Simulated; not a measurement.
## AgCl (001) on SrVO3(001): work function and capacitance

How does AgCl (001) on SrVO3(001) act as a gate dielectric or work-function layer?

Main program and level: unnamed code; plane-wave DFT, PBEsol-D3(BJ), built-in PAW.

### Step 1. Set-up

The cell holds 15 atoms: 3 Sr, 9 O and 3 V. Its edges and angles: a = 3.924 Å, b = 3.924 Å, c = 27.434 Å, α = 90.0°, β = 90.0°, γ = 90.0°. Vacuum lies along c.

### Step 2. The bare metal

The metal alone, strained to the film's lattice, gives the work function from which the change is counted. The dipole correction removes the false field that a one-sided slab makes across the periodic vacuum, so each face gets a flat vacuum level of its own.

The input, input.yaml:

```yaml
crystal:
  lattice:
    - [3.92444264, 0.0, 0.0]
    - [0.0, 3.92444264, 0.0]
    - [0.0, 0.0, 27.434389972]
  atoms:
    - { symbol: Sr, position: [0.0, 0.0, 0.3280554082] }
    - { symbol: O, position: [0.5, 0.5, 0.3280554082] }
    - { symbol: V, position: [0.5, 0.5, 0.3968332449] }
    - { symbol: O, position: [0.0, 0.5, 0.3968332449] }
    - { symbol: O, position: [0.5, 0.0, 0.3968332449] }
    - { symbol: Sr, position: [0.0, 0.0, 0.4656110816] }
    - { symbol: O, position: [0.5, 0.5, 0.4656110816] }
    - { symbol: V, position: [0.5, 0.5, 0.5343889184] }
    - { symbol: O, position: [0.0, 0.5, 0.5343889184] }
    - { symbol: O, position: [0.5, 0.0, 0.5343889184] }
    - { symbol: Sr, position: [0.0, 0.0, 0.6031667551] }
    - { symbol: O, position: [0.5, 0.5, 0.6031667551] }
    - { symbol: V, position: [0.5, 0.5, 0.6719445918] }
    - { symbol: O, position: [0.0, 0.5, 0.6719445918] }
    - { symbol: O, position: [0.5, 0.0, 0.6719445918] }
kpoints:
  mp_grid: { grid: [10, 10, 1] }
hamiltonian:
  xc: pbesol
  dispersion: d3bj
scf:
  occupations: { method: fermi_dirac, width: 0.1 }
  convergence: { dr2_threshold: 1.0e-09 }
efield:
  axis: 3
  dipole_correction: true
  ramp_position: 0.97
  ramp_width: 0.06
relax:
  f_tol: 0.01
  max_steps: 90
  constraints: [{ sites: [0, 1, 2, 3, 4] }]
output:
  write_potential: true
  write_density: true
  volumetric_format: npy
```

Command:

```
$ dft run input.yaml --threads 4 --pin off --max-ram 12288MiB --backend cpu --events-out ev --progress --plain --runs-dir out
```

Numbers of over 12 decimals in the logs are rounded to 6 here.

What it wrote:

```text
Engine: dft, aarch64-unknown-linux-gnu
Pseudopotentials: kind: paw
Pseudopotential: Sr, paw, valence charge 10, recommended cutoff 420 eV (normal), Sr.paw
Pseudopotential: O, paw, valence charge 6, recommended cutoff 420 eV (normal), O.paw
Pseudopotential: V, paw, valence charge 13, recommended cutoff 420 eV (normal), V.paw
Functional definition: PBEsol
  exchange = pbesol_x
  correlation = pbesol_c
Crystal: 15 atoms, lattice volume = 422.524 Å³
Basis set: ecut = 420 eV, 8331 PW (Γ), exchange–correlation on 54×54×384 points (8 copies of the dense FFT grid, shifted against one another)
Bands: 77, of which v1, the nominal top of the filled ones, is band 62 counted from 1 (61 counted from 0)
Symmetry: 8 space group operations
Space group: P4mm (ITA 99), of the structure as read, at distance tolerance 7.5e-5 Å
k-points: 21 of 100
Non-local potential: Sr, projectors of the file, l = 0: 3, l = 1: 2, l = 2: 2
Non-local potential: O, projectors of the file, l = 0: 2, l = 1: 2, l = 2: 1
Non-local potential: V, projectors of the file, l = 0: 3, l = 1: 2, l = 2: 3, l = 3: 1
PAW form: soft (Blöchl's): semilocal exchange-correlation on the pseudo side does not see the compensation charge
PAW frozen core: Sr, regenerated for the run's functional, and the local potential with it (the file was generated under x = pbe(κ = 0.804, μ = 0.219515), c = pbe(β = 0.066725))
PAW frozen core: O, regenerated for the run's functional, and the local potential with it (the file was generated under x = pbe(κ = 0.804, μ = 0.219515), c = pbe(β = 0.066725))
PAW frozen core: V, regenerated for the run's functional, and the local potential with it (the file was generated under x = pbe(κ = 0.804, μ = 0.219515), c = pbe(β = 0.066725))
PAW one-centre angular grid: Sr, 110 points (default); XC on 64 Gauss nodes
PAW one-centre angular grid: O, 110 points (default); XC on 64 Gauss nodes
PAW one-centre angular grid: V, 590 points (default); XC on 64 Gauss nodes
Initial density: superposition of atomic densities (neutral atoms: chi_scale 0, normalization atom), corrected by the library's trained network
Initial wavefunctions: pseudopotential atomic-orbital guess
Functional: x = pbesol(κ = 0.804, μ = 0.123457), c = pbesol(β = 0.046)
SCF iter   1: F=—  HF=-24199.921308 eV  |F-HF|=—  |Δ(HF+E_count)|=         —  Δρ=1.73e-2  dr2=4.62e0  ethr=1.77e-3  p=-0.210 e·Å  D=-8.99e-2 V/Å  ΔV_dip=2.47 eV  dr2_dipole=1.37e0  V_vac-E_F(+/−)=4.20/1.73 eV  ⟨swp⟩=11.0  Hψ=8757  notcnv=0
efield: sawtooth ramp at fractional position 0.9700 (set: `efield.ramp_position`, or a place that a band, a saddle search or an elastic batch's reference lends), width 0.0600; the density the first Hamiltonian is built on has a dipole p = -0.210 e·Å; the dipole correction subtracts the counter field D = -8.99e-2 V/Å, which shifts the + side's vacuum level by +2.47 eV against the − side's; the planar-averaged density in the ramp window peaks in size at 1.6e-5 e/Å³
preconditioner: auto → LDOS  [metal: Δε(μ)=0.015 eV  Ē_g=11.027 eV  σ=0.100 eV  W_gap=0.04  n_scr=70 (ndim 8)  ℏωp=17.4 eV  f_vac=0.549  D(μ)=5.93/eV (n_scr^D=12)  β→1.0]
SCF iter   2: F=—  HF=-24199.900236 eV  |F-HF|=—  |Δ(HF+E_count)|=   2.11e-2  Δρ=1.40e-2  dr2=8.38e-1  ethr=1.77e-3  p=-0.205 e·Å  D=-8.80e-2 V/Å  ΔV_dip=2.41 eV  dr2_dipole=1.13e-1  V_vac-E_F(+/−)=4.15/1.73 eV  ⟨swp⟩=2.6  Hψ=3066  notcnv=0  defer=14
SCF iter   3: F=—  HF=-24199.756335 eV  |F-HF|=—  |Δ(HF+E_count)|=   1.44e-1  Δρ=1.41e-3  dr2=1.59e-2  ethr=6.81e-4  p=-0.207 e·Å  D=-8.87e-2 V/Å  ΔV_dip=2.43 eV  dr2_dipole=3.03e-4  V_vac-E_F(+/−)=4.10/1.66 eV  ⟨swp⟩=2.3  Hψ=2783  notcnv=0  defer=14
SCF iter   4: F=—  HF=-24199.758227 eV  |F-HF|=—  |Δ(HF+E_count)|=   1.89e-3  Δρ=5.41e-4  dr2=2.51e-3  ethr=1.29e-5  p=-0.211 e·Å  D=-9.04e-2 V/Å  ΔV_dip=2.48 eV  dr2_dipole=4.23e-4  V_vac-E_F(+/−)=4.09/1.61 eV  ⟨swp⟩=2.0  Hψ=2904  notcnv=0  defer=13
SCF iter   5: F=—  HF=-24199.758563 eV  |F-HF|=—  |Δ(HF+E_count)|=   3.36e-4  Δρ=2.53e-4  dr2=7.83e-4  ethr=2.04e-6  p=-0.214 e·Å  D=-9.16e-2 V/Å  ΔV_dip=2.51 eV  dr2_dipole=2.07e-4  V_vac-E_F(+/−)=4.09/1.58 eV  ⟨swp⟩=2.0  Hψ=2465  notcnv=0  defer=13
SCF iter   6: F=—  HF=-24199.758678 eV  |F-HF|=—  |Δ(HF+E_count)|=   1.15e-4  Δρ=1.05e-4  dr2=8.09e-5  ethr=6.36e-7  p=-0.218 e·Å  D=-9.35e-2 V/Å  ΔV_dip=2.56 eV  dr2_dipole=1.73e-5  V_vac-E_F(+/−)=4.10/1.53 eV  ⟨swp⟩=2.2  Hψ=2496  notcnv=0  defer=13
SCF iter   7: F=—  HF=-24199.757904 eV  |F-HF|=—  |Δ(HF+E_count)|=   7.74e-4  Δρ=5.33e-5  dr2=2.07e-5  ethr=6.58e-8  p=-0.220 e·Å  D=-9.41e-2 V/Å  ΔV_dip=2.58 eV  dr2_dipole=1.19e-5  V_vac-E_F(+/−)=4.10/1.52 eV  ⟨swp⟩=2.0  Hψ=2552  notcnv=0  defer=13
SCF iter   8: F=—  HF=-24199.757942 eV  |F-HF|=—  |Δ(HF+E_count)|=   3.80e-5  Δρ=2.40e-5  dr2=7.05e-6  ethr=1.69e-8  p=-0.220 e·Å  D=-9.44e-2 V/Å  ΔV_dip=2.59 eV  dr2_dipole=5.14e-6  V_vac-E_F(+/−)=4.10/1.51 eV  ⟨swp⟩=2.4  Hψ=2712  notcnv=0  defer=13
SCF iter   9: F=—  HF=-24199.758554 eV  |F-HF|=—  |Δ(HF+E_count)|=   6.12e-4  Δρ=1.14e-5  dr2=9.45e-7  ethr=5.73e-9  p=-0.221 e·Å  D=-9.48e-2 V/Å  ΔV_dip=2.60 eV  dr2_dipole=1.07e-7  V_vac-E_F(+/−)=4.10/1.50 eV  ⟨swp⟩=2.4  Hψ=2338  notcnv=0  defer=13
SCF iter  10: F=—  HF=-24199.758554 eV  |F-HF|=—  |Δ(HF+E_count)|=   5.95e-7  Δρ=4.45e-6  dr2=8.22e-8  ethr=7.68e-10  p=-0.222 e·Å  D=-9.50e-2 V/Å  ΔV_dip=2.61 eV  dr2_dipole=4.57e-10  V_vac-E_F(+/−)=4.10/1.49 eV  ⟨swp⟩=2.6  Hψ=2552  notcnv=0  defer=13
SCF iter  11: F=—  HF=-24199.758555 eV  |F-HF|=—  |Δ(HF+E_count)|=   7.56e-7  Δρ=2.31e-6  dr2=3.35e-8  ethr=6.69e-11  p=-0.222 e·Å  D=-9.50e-2 V/Å  ΔV_dip=2.61 eV  dr2_dipole=3.69e-10  V_vac-E_F(+/−)=4.10/1.49 eV  ⟨swp⟩=2.9  Hψ=2754  notcnv=0  defer=13
SCF iter  12: F=—  HF=-24199.758555 eV  |F-HF|=—  |Δ(HF+E_count)|=   1.46e-7  Δρ=6.39e-7  dr2=5.32e-9  ethr=2.72e-11  p=-0.222 e·Å  D=-9.50e-2 V/Å  ΔV_dip=2.61 eV  dr2_dipole=1.49e-9  V_vac-E_F(+/−)=4.10/1.49 eV  ⟨swp⟩=2.8  Hψ=2318  notcnv=0  defer=13
SCF iter  13: F=-24199.758555 eV  HF=-24199.758555 eV  |F-HF|=1.95e-9  |Δ(HF+E_count)|=   6.61e-9  Δρ=2.20e-7  dr2=6.90e-10  ethr=1.00e-12  p=-0.222 e·Å  D=-9.50e-2 V/Å  ΔV_dip=2.61 eV  dr2_dipole=1.44e-10  V_vac-E_F(+/−)=4.10/1.49 eV  ⟨swp⟩=9.4  Hψ=10740  notcnv=0
[...]
SCF iter   2: F=—  HF=-24200.033528 eV  |F-HF|=—  |Δ(HF+E_count)|=   5.07e-6  Δρ=7.61e-5  dr2=7.13e-5  ethr=1.57e-7  p=-0.247 e·Å  D=-1.06e-1 V/Å  ΔV_dip=2.90 eV  dr2_dipole=1.89e-6  V_vac-E_F(+/−)=4.33/1.44 eV  ⟨swp⟩=2.0  Hψ=2501  notcnv=0  defer=13
SCF iter   3: F=—  HF=-24200.032938 eV  |F-HF|=—  |Δ(HF+E_count)|=   5.90e-4  Δρ=2.55e-5  dr2=3.95e-6  ethr=5.80e-8  p=-0.247 e·Å  D=-1.06e-1 V/Å  ΔV_dip=2.90 eV  dr2_dipole=2.44e-8  V_vac-E_F(+/−)=4.34/1.44 eV  ⟨swp⟩=2.0  Hψ=2258  notcnv=0  defer=13
SCF iter   4: F=—  HF=-24200.033539 eV  |F-HF|=—  |Δ(HF+E_count)|=   6.01e-4  Δρ=6.49e-6  dr2=1.84e-7  ethr=3.21e-9  p=-0.247 e·Å  D=-1.06e-1 V/Å  ΔV_dip=2.90 eV  dr2_dipole=1.15e-9  V_vac-E_F(+/−)=4.34/1.44 eV  ⟨swp⟩=2.3  Hψ=2656  notcnv=0  defer=13
SCF iter   5: F=—  HF=-24200.033539 eV  |F-HF|=—  |Δ(HF+E_count)|=   1.49e-7  Δρ=2.57e-6  dr2=4.05e-8  ethr=1.50e-10  p=-0.247 e·Å  D=-1.06e-1 V/Å  ΔV_dip=2.90 eV  dr2_dipole=1.46e-8  V_vac-E_F(+/−)=4.34/1.44 eV  ⟨swp⟩=2.2  Hψ=2535  notcnv=0  defer=13
SCF iter   6: F=—  HF=-24200.033539 eV  |F-HF|=—  |Δ(HF+E_count)|=   3.84e-8  Δρ=1.19e-6  dr2=1.54e-8  ethr=3.29e-11  p=-0.247 e·Å  D=-1.06e-1 V/Å  ΔV_dip=2.90 eV  dr2_dipole=9.41e-9  V_vac-E_F(+/−)=4.34/1.44 eV  ⟨swp⟩=2.1  Hψ=2361  notcnv=0  defer=13
SCF iter   7: F=—  HF=-24200.033539 eV  |F-HF|=—  |Δ(HF+E_count)|=   6.49e-9  Δρ=5.29e-7  dr2=7.41e-9  ethr=1.25e-11  p=-0.247 e·Å  D=-1.06e-1 V/Å  ΔV_dip=2.90 eV  dr2_dipole=4.61e-9  V_vac-E_F(+/−)=4.34/1.44 eV  ⟨swp⟩=2.0  Hψ=2291  notcnv=0  defer=13
SCF iter   8: F=—  HF=-24200.033539 eV  |F-HF|=—  |Δ(HF+E_count)|=  1.20e-10  Δρ=4.68e-7  dr2=1.86e-9  ethr=6.02e-12  p=-0.247 e·Å  D=-1.06e-1 V/Å  ΔV_dip=2.90 eV  dr2_dipole=4.72e-10  V_vac-E_F(+/−)=4.34/1.44 eV  ⟨swp⟩=2.4  Hψ=2291  notcnv=0  defer=13
SCF iter   9: F=-24200.033539 eV  HF=-24200.033539 eV  |F-HF|=2.47e-10  |Δ(HF+E_count)|=  5.82e-11  Δρ=1.35e-7  dr2=1.02e-10  ethr=1.00e-12  p=-0.247 e·Å  D=-1.06e-1 V/Å  ΔV_dip=2.90 eV  dr2_dipole=3.26e-11  V_vac-E_F(+/−)=4.34/1.44 eV  ⟨swp⟩=9.0  Hψ=10324  notcnv=0
WARN: efield: at this solve's end the planar-averaged density reaches 1.12e-5 e/Å³ inside the ramp window [0.9335, 0.0665] (bound 1e-5 e/Å³), and -2.04e-6 e/Å³ on another of its planes; the window's nearer edge stands 7.18 Å from this solve's nearest atom along the axis. Its work functions, free energy, forces, stress, dipole, levels and responses can be off, and this figure does not tell by how much. A short vacuum, a low `basis.ecutwfc` or `basis.ecutrho_ratio` and negative occupations (`scf.occupations.method`) can put density there. See the manual's quickstart, § The vacuum guard
SCF 6 converged in 9 iterations: F = -24200.033539 eV  dr2 = 1.02e-10
relax step   6: F+E_penalty+E_count = -24200.03353909 eV  Δ(F+E_penalty+E_count) = -1.463e-5 eV  max|allowed force component| = 9.292e-3 eV/Å  Δτ_max = 0.0016 Å  (9 SCF iters, accepted)
NSCF: frozen V_eff on 21 k-points
the band table was solved once a step of the walk had ended and its energy, with any forces and stress, was formed, with the checks that follow a solve (7862 applications of the Hamiltonian). They found nothing against the state; the energy, forces and stress were not computed again (output.eigenvalues in the input reference)
WARN: The output density's exchange-correlation potential varies sharply where the density is thin. Do not read a vacuum level from v_tot or v_xc, or from such a field of the output density. On a cell that repeats whose density bears no net charge and no dipole along the vacuum's axis use v_es (v_loc + v_h of the components); under efield.dipole_correction with no amplitude use v_es + v_field, which holds any externa [...]
SCF converged after 9 iterations
Free energy (F): -24200.033539 eV
Harris-Foulkes:  -24200.033539 eV  (|F-HF|=2.47e-10)
Internal energy: -24199.860561 eV  (E = F + TS)
E sigma→0 (E₀):  -24199.947050 eV
Entropy (-TS):   -0.172978 eV (-11.532 meV/atom)
Fermi energy:    3.284523 eV
Dipole field:    D = -0.105769 V/Å  (p = -0.246972 e·Å, saw-weighted, corrected)
Work function:   Φ+ = 4.3391 eV   Φ− = 1.4371 eV
Levels:          The Fermi level and band energies are counted from a zero that moves with the ramp; work functions are not
Vacuum region:   at the solve's end the planar-averaged density reaches 1.12e-5 e/Å³ inside the ramp window [0.9335, 0.0665] (bound 1e-5 e/Å³), and -2.04e-6 e/Å³ on another of its planes
--- Per-component energies (eV) ---
  E_band       = -1788.783352
  E_kinetic    = 3308.806007
  E_local      = -153857.061945  (includes V_loc(G=0)·N_el)
  E_nonlocal   = 897.463525
  E_hartree    = 75351.452771
  E_xc         = -1560.995776
  E_vxc        = -1823.175893  (∫ρ·V_xc dr)
  E_paw        = -12551.921549  (= ΣΔE_a)
  E_vpaw       = -1019.697557  (= ΣTr[D̂ρ^β])
  E_aug_tail   = 0.022609  (compensation charges beyond the density's cutoff)
  E_efield     = 0.013061  (sawtooth field / dipole correction)
  E_vefield    = 1.950772  (∫n·V_field dr)
  E_ewald      = 64213.993002
  E_disp       = -2.801935  (pairwise vdW)
  E_core_change = 1.169671  (= ΣΔE_core)
  E_smearing   = -0.172978  (= −TS)
  E_closure    = -0.000000  (closes the sum)
  Σ components = -24200.033539   (vs F -24200.033539, Δ=0.00e0)
--- Forces (eV/Å), atoms counted from 1 ---
  atom   1  Sr     0.00000000    -0.00000000     1.65960482
  atom   2  O     -0.00000000    -0.00000000    -0.71517292
  atom   3  V     -0.00000000    -0.00000000    -0.46450284
  atom   4  O     -0.00000000     0.00000000    -0.23810865
  atom   5  O     -0.00000000     0.00000000    -0.23810865
  atom   6  Sr     0.00000000    -0.00000000     0.00185657
  atom   7  O     -0.00000000     0.00000000    -0.00721263
  atom   8  V      0.00000000    -0.00000000     0.00010366
  atom   9  O      0.00000000     0.00000000    -0.00207437
  atom  10  O     -0.00000000     0.00000000    -0.00207437
  atom  11  Sr    -0.00000000     0.00000000    -0.00359572
  atom  12  O      0.00000000     0.00000000     0.00736528
  atom  13  V     -0.00000000     0.00000000    -0.00929202
  atom  14  O      0.00000000    -0.00000000     0.00563755
  atom  15  O     -0.00000000     0.00000000     0.00563755
  max |Σ_I F_I| component: 6.32e-5 eV/Å
--- Band table (eV; the first three rows and the last of 21) ---
  k-point 0: bands = [... 58 lower, 1.0664, 1.0664, 2.2848, 2.4610, 2.5755, 2.6342, 2.6342, 3.3757, ... 11 higher]
  k-point 1: bands = [... 58 lower, 0.8550, 0.8847, 2.5166, 2.6310, 2.7029, 2.7664, 2.8240, 3.4231, ... 11 higher]
  k-point 2: bands = [... 58 lower, 0.5696, 0.6427, 2.6455, 3.0152, 3.1393, 3.1882, 3.3214, 3.5378, ... 11 higher]
  k-point 20: bands = [... 58 lower, 1.2054, 1.7878, 4.1483, 4.1483, 4.3867, 4.3867, 4.4113, 4.6361, ... 11 higher]
--- Relaxed structure (6 steps of the walk, 6 accepted, 0 SCFs on fresh bases) ---
  F+E_penalty+E_count = -24200.03353909 eV   max|allowed force component| = 9.292e-3 eV/Å
  atoms:
    - { symbol: Sr, position: [0.0, 0.0, 0.3280554082] }
    - { symbol: O, position: [0.500000, 0.500000, 0.3280554082] }
    - { symbol: V, position: [0.500000, 0.500000, 0.3968332449] }
    - { symbol: O, position: [0.0, 0.500000, 0.3968332449] }
    - { symbol: O, position: [0.500000, 0.0, 0.3968332449] }
    - { symbol: Sr, position: [0, 0, 0.465639] }
    - { symbol: O, position: [0.500000, 0.500000, 0.463872] }
    - { symbol: V, position: [0.500000, 0.500000, 0.531641] }
    - { symbol: O, position: [-3.3171511313538903e-18, 0.500000, 0.531947] }
    - { symbol: O, position: [0.500000, 0, 0.531947] }
    - { symbol: Sr, position: [4.1929705557878758e-19, 0, 0.603475] }
    - { symbol: O, position: [0.500000, 0.500000, 0.599791] }
    - { symbol: V, position: [0.500000, 0.500000, 0.663418] }
    - { symbol: O, position: [-7.01931982535317e-18, 0.500000, 0.666777] }
    - { symbol: O, position: [0.500000, 0, 0.666777] }
```

Run time: 1.9 min. Hardware: 4 threads of Arm Neoverse V2, shared host; peak memory 1.3 GiB; 7.6 min of CPU time.

This run has no spin polarisation although its electron count is odd.

The steps of the relaxation:

```csv
step,energy less that of the first step (eV),largest force component (eV/Å)
1,0.0000,3.0919
2,-0.1800,1.4367
3,-0.2688,0.3586
4,-0.2747,0.0771
5,-0.2750,0.0157
6,-0.2750,0.0093
```

Forces are held to the 8 operations that the run works with; a distortion that breaks them can't arise in this run.

The atoms that moved most (Å):

```
atom     dx     dy      dz  length
 V13  0.000  0.000  -0.234   0.234
 O14  0.000  0.000  -0.142   0.142
 O15  0.000  0.000  -0.142   0.142
 O12  0.000  0.000  -0.093   0.093
  V8  0.000  0.000  -0.075   0.075
  O9  0.000  0.000  -0.067   0.067
 O10  0.000  0.000  -0.067   0.067
  O7  0.000  0.000  -0.048   0.048
```

The relaxed structure:

```cif
data_structure
_symmetry_space_group_name_H-M 'P 1'
_symmetry_Int_Tables_number 1
_cell_length_a 3.9244
_cell_length_b 3.9244
_cell_length_c 27.4344
_cell_angle_alpha 90.000
_cell_angle_beta 90.000
_cell_angle_gamma 90.000
_cell_volume 422.52
loop_
_atom_site_label
_atom_site_type_symbol
_atom_site_fract_x
_atom_site_fract_y
_atom_site_fract_z
_atom_site_occupancy
Sr1 Sr 0.00000 0.00000 0.32806 1
O2 O 0.50000 0.50000 0.32806 1
V3 V 0.50000 0.50000 0.39683 1
O4 O 0.00000 0.50000 0.39683 1
O5 O 0.50000 0.00000 0.39683 1
Sr6 Sr 0.00000 0.00000 0.46564 1
O7 O 0.50000 0.50000 0.46387 1
V8 V 0.50000 0.50000 0.53164 1
O9 O 0.00000 0.50000 0.53195 1
O10 O 0.50000 0.00000 0.53195 1
Sr11 Sr 0.00000 0.00000 0.60348 1
O12 O 0.50000 0.50000 0.59979 1
V13 V 0.50000 0.50000 0.66342 1
O14 O 0.00000 0.50000 0.66678 1
O15 O 0.50000 0.00000 0.66678 1
```

Numbers from this step:

```yaml
energy_at_zero_smearing: -24199.9470 eV
work_function_upper_face: 4.339 eV
work_function_lower_face: 1.437 eV
dipole_along_the_normal: -0.2470 e·Å
step_between_the_vacuum_levels: 2.902 eV
```

Running mean over 3.774 and then 2.775 Å of the planar mean; the ramp of the sawtooth is left out. Table of electron's electrostatic potential energy less the Fermi level by z:

z (Å), electron's electrostatic potential energy less the Fermi level (eV) and a bar from the least value:
```
      3.5       1.42 #######################
      4.0       1.39 #######################
      4.5       1.36 #######################
      5.0       1.29 #######################
      5.5       1.09 ######################
      6.0       0.52 #####################
      6.5      -0.39 ###################
      7.0      -1.42 ################
      7.5      -2.58 #############
      8.0      -3.96 ##########
      8.5      -5.31 #######
      9.0      -6.29 #####
      9.5      -7.02 ###
     10.0      -7.65 #
     10.5      -8.05 
     11.0      -8.17 
     11.5      -8.20 
     12.0      -8.19 
     12.5      -8.17 
     13.0      -8.14 
     13.5      -8.13 
     14.0      -8.09 
     14.5      -8.06 
     15.0      -8.11 
     15.5      -8.16 
     16.0      -8.13 
     16.5      -7.99 
     17.0      -7.58 #
     17.5      -6.64 ####
     18.0      -5.36 #######
     18.5      -3.90 ##########
     19.0      -2.20 ##############
     19.5      -0.34 ###################
     20.0       1.24 #######################
     20.5       2.39 #########################
     21.0       3.30 ############################
     21.5       3.96 #############################
     22.0       4.26 ##############################
     22.5       4.32 ##############################
     23.0       4.34 ##############################
     23.5       4.34 ##############################
     24.0       4.33 ##############################
```

The relaxation took 6 steps and lowered the energy by 0.27 eV; the largest force on the free atoms ends at 0.0093 eV/Å.

The work function of the upper face is 4.34 eV.

[end of part 1 of 5]

[Logs are printed without paths, hosts, clocks, repeated set-up lines and the standing remarks that a program may print on its own settings, such as how far it seeks lower states.]

[Hosts, paths, dates, database ids (printed as entryN), source tags and the programs' standing remarks are cut or masked in the printed files.]

[Maps of the electrostatic potential energy from the program leave out the sawtooth potential of an applied field or a dipole correction, so their vacuum need not be flat; planar profiles and work functions include it.]
